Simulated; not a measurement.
# InTe monolayer under uniaxial strain along a, the zigzag direction, with the width clamped, part 3 of 3

Wanted: the shifts of the zone-centre modes of InTe monolayer with strain.

DFT PBE, scalar-relativistic, plane waves, PAW; PAW set soft_1.

So far, highest optical mode at the zone centre (no LO-TO term) (cm⁻¹): step 4 (modes at rest) 194; step 6 (strain 5 %) 187.

## 8. Modes of this member: uniaxial strain of -3 % along a, the zigzag direction, with the width clamped

The zone-centre modes follow for uniaxial strain of -3 % along a, the zigzag direction, with the width clamped.

Contents of input.yaml:

```yaml
crystal:
  lattice:
    - [4.2517421618, 0.0, 0.0]
    - [-2.1258710809, 3.7959966211, 0.0]
    - [0.0, 0.0, 34.500008]
  atoms:
    - { symbol: In, position: [0.3351515521, 0.6703031042, 0.3596779491] }
    - { symbol: In, position: [0.3351515521, 0.6703031042, 0.2780030624] }
    - { symbol: Te, position: [0.6648484479, 0.3296968958, 0.4007769543] }
    - { symbol: Te, position: [0.6648484479, 0.3296968958, 0.2369040572] }
  periodic: [true, true, false]
kpoints:
  mp_grid: { grid: [9, 9, 1] }
hamiltonian:
  xc: pbe
  pseudopotentials: { kind: paw, paw: { folder: soft_1 } }
scf:
  occupations: { method: fixed }
output:
  eigenvalues: true
phonons:
  method: dfpt
```

On the command line:

```
dft run input.yaml --threads 4 --pin off --max-ram 16384MiB --backend cpu --events-out ev --progress --plain --runs-dir out
```

Numbers of over 12 decimals in the logs are rounded to 6 here.

The log of the run:

```text
[...]
Crystal: 4 atoms, lattice volume = 556.816 Å³
Basis set: ecut = 420 eV, 10897 PW (Γ), exchange–correlation on 60×60×480 points (8 copies of the dense FFT grid, shifted against one another)
Bands: 35, of which v1, the nominal top of the filled ones, is band 29 counted from 1 (28 counted from 0)
Symmetry: 4 space group operations
[...]
k-point 24: bands = [... 25 lower, -7.5769, -7.2772, -6.8041, -5.9961, -3.0575, -2.6731, -1.8994, -0.8390, ... 2 higher]
  ° read free of the cell's end (the report's vacuum.weakly_bound_levels)
[...]
ASR residual: 8.169e-5 → 0.000e0 eV/Å²; symmetrization residual: 6.571e-5 eV/Å²
[...]
ASR residual per site (eV/Å²): 3.49e-5 5.23e-5 7.63e-5 8.17e-5
[...]
[key lines of the parts left out:]
SCF converged after 12 iterations
Free energy (F): -25157.278241 eV
Fermi energy:    -5.472499 eV
```

Run time: 2 min. Hardware: 4 threads of Intel Xeon Platinum 8488C (Sapphire Rapids), shared host; peak memory 2.2 GiB.

Numbers from this step:

| Property | Result |
| --- | --- |
| sum-rule residual before enforcement | 8.17e-5 eV/Å² |
| highest optical mode at the zone centre (no LO-TO term) | 198.2 cm⁻¹ |
| lowest optical zone-centre mode | 30.91 cm⁻¹ |

Without the LO-TO term. Patterns of degenerate modes are one choice out of their space. The modes at Γ (shares of kinetic energy by element, %):

| mode | frequency (cm⁻¹) | symmetry | In % | Te % |
| --- | --- | --- | --- | --- |
| 1 | 0.0 | acoustic | 47 | 53 |
| 2 | 0.0 | acoustic | 47 | 53 |
| 3 | 0.0 | acoustic | 47 | 53 |
| 4 | 30.9 | A2 | 48 | 52 |
| 5 | 31.6 | B1 | 49 | 51 |
| 6 | 80.9 | A1 | 16 | 84 |
| 7 | 132.5 | B1 | 51 | 49 |
| 8 | 133.5 | A2 | 52 | 48 |
| 9 | 137.1 | A1 | 53 | 47 |
| 10 | 137.5 | B2 | 53 | 47 |
| 11 | 157.7 | B1 | 53 | 47 |
| 12 | 198.2 | A1 | 84 | 16 |

The lowest optical mode is real, 30.9 cm⁻¹, and the highest lies at 198.2 cm⁻¹.

For the highest optical mode at the zone centre (no LO-TO term), step 4 gave 194 cm⁻¹; this run, with strain -3 %, gives 198 cm⁻¹ (+2 %).

## 9. All members side by side

The members are set side by side, also those not shown above.

Energies are extrapolated to zero smearing, and E0 is that at rest; the cell is clamped and the atoms are relaxed. State of the crystal along the series:

| strain (%) | E - E0 (meV/atom) | gap on mesh (eV) |
| --- | --- | --- |
| -3 | 5.117 | 1.605 |
| -2 | 2.227 | 1.519 |
| -1 | 0.545 | 1.432 |
| 0 | 0 | 1.345 |
| 1 | 0.5274 | 1.255 |
| 2 | 2.06 | 1.167 |
| 3 | 4.543 | 1.08 |
| 4 | 7.914 | 0.9956 |
| 5 | 12.12 | 0.9137 |

Optical modes are counted from below at rest and tracked from member to member by their patterns, and modes that stay within 0.3 cm⁻¹ of each other stand once; labels, where given, are those at rest, then, where named, those of the strained cell; the cell is clamped and the atoms are relaxed. Optical modes along the series:

| strain (%) | optical mode 1 E'' single part (cm⁻¹) | optical mode 2 E'' to A2 single part (cm⁻¹) | optical mode 3 A1' to A1 (cm⁻¹) | optical mode 4 E'' to A2 single part (cm⁻¹) | optical mode 5 E'' single part (cm⁻¹) | optical mode 6 E' single part (cm⁻¹) | optical mode 7 E' to A1 single part (cm⁻¹) | optical mode 8 A2'' (cm⁻¹) | optical mode 9 A1' to A1 (cm⁻¹) |
| --- | --- | --- | --- | --- | --- | --- | --- | --- | --- |
| -3 | 31.56 | 30.91 | 80.89 | 133.5 | 132.5 | 137.5 | 137.1 | 157.7 | 198.2 |
| -2 | 31.47 | 31.03 | 80.44 | 132.6 | 131.8 | 136.8 | 136.3 | 156 | 196.8 |
| -1 | 31.36 | 31.14 | 79.97 | 131.6 | 131.1 | 135.9 | 135.6 | 154.4 | 195.4 |
| 0 | 31.24 | 31.24 | 79.46 | 130.5 | 130.5 | 134.9 | 134.9 | 152.7 | 194 |
| 1 | 31.1 | 31.33 | 78.94 | 129.2 | 129.8 | 133.7 | 134.2 | 151 | 192.6 |
| 2 | 30.95 | 31.41 | 78.38 | 127.7 | 129.1 | 132.4 | 133.5 | 149.3 | 191.2 |
| 3 | 30.78 | 31.47 | 77.79 | 126.1 | 128.4 | 131.1 | 132.8 | 147.6 | 189.7 |
| 4 | 30.59 | 31.53 | 77.16 | 124.4 | 127.7 | 129.5 | 132.2 | 145.9 | 188.2 |
| 5 | 30.38 | 31.57 | 76.51 | 122.6 | 127 | 127.9 | 131.5 | 144.2 | 186.7 |

Value and slope at zero strain of a cubic (a lower polynomial where under five rows exist) through the rows within 2 % of rest. Slopes at rest:

| mode | frequency (cm⁻¹) | shift per percent of strain (cm⁻¹) |
| --- | --- | --- |
| optical mode 1 E'' single part | 31.2 | -0.13 |
| optical mode 2 E'' to A2 single part | 31.2 | 0.1 |
| optical mode 3 A1' to A1 | 79.5 | -0.51 |
| optical mode 4 E'' to A2 single part | 130.5 | -1.24 |
| optical mode 5 E'' single part | 130.5 | -0.67 |
| optical mode 6 E' single part | 134.9 | -1.08 |
| optical mode 7 E' to A1 single part | 134.9 | -0.71 |
| optical mode 8 A2'' | 152.7 | -1.69 |
| optical mode 9 A1' to A1 | 194 | -1.4 |

## 10. Results

| Item | Value |
| --- | --- |
| members | 9 |
| highest optical mode at the zone centre (no LO-TO term), at rest | 194.0 cm⁻¹ |
| optical mode 6 E' single part, shift per percent | -1.08 cm⁻¹ |
| optical mode 7 E' to A1 single part, shift per percent | -0.71 cm⁻¹ |
| optical mode 8 A2'', shift per percent | -1.69 cm⁻¹ |
| optical mode 9 A1' to A1, shift per percent | -1.40 cm⁻¹ |

**Reading.** The strain lowers the symmetry: the level at 134.9 cm⁻¹ splits, into 127.9 and 131.5 cm⁻¹ at +5 %. The fastest shift in the table of slopes is -1.7 cm⁻¹ for each percent (optical mode 8 A2''). The width is clamped, so the contraction across the strain that a free sheet shows is left out. These are harmonic frequencies at zero temperature: anharmonic shifts, linewidths and thermal expansion are left out. Spin-orbit coupling is left out, which can matter for the heavy elements here. The starting cell was built on a prototype and not taken from a measurement. Only the zone centre was solved, so an instability at another wavevector cannot show here. In a sheet the LO-TO splitting vanishes at the zone centre, so no such term is missing here.

[Logs are printed without paths, hosts, clocks, repeated set-up lines and the standing remarks that a program may print on its own settings, such as how far it seeks lower states.]

[Hosts, paths, dates, database ids (printed as entryN), source tags and the programs' standing remarks are cut or masked in the printed files.]
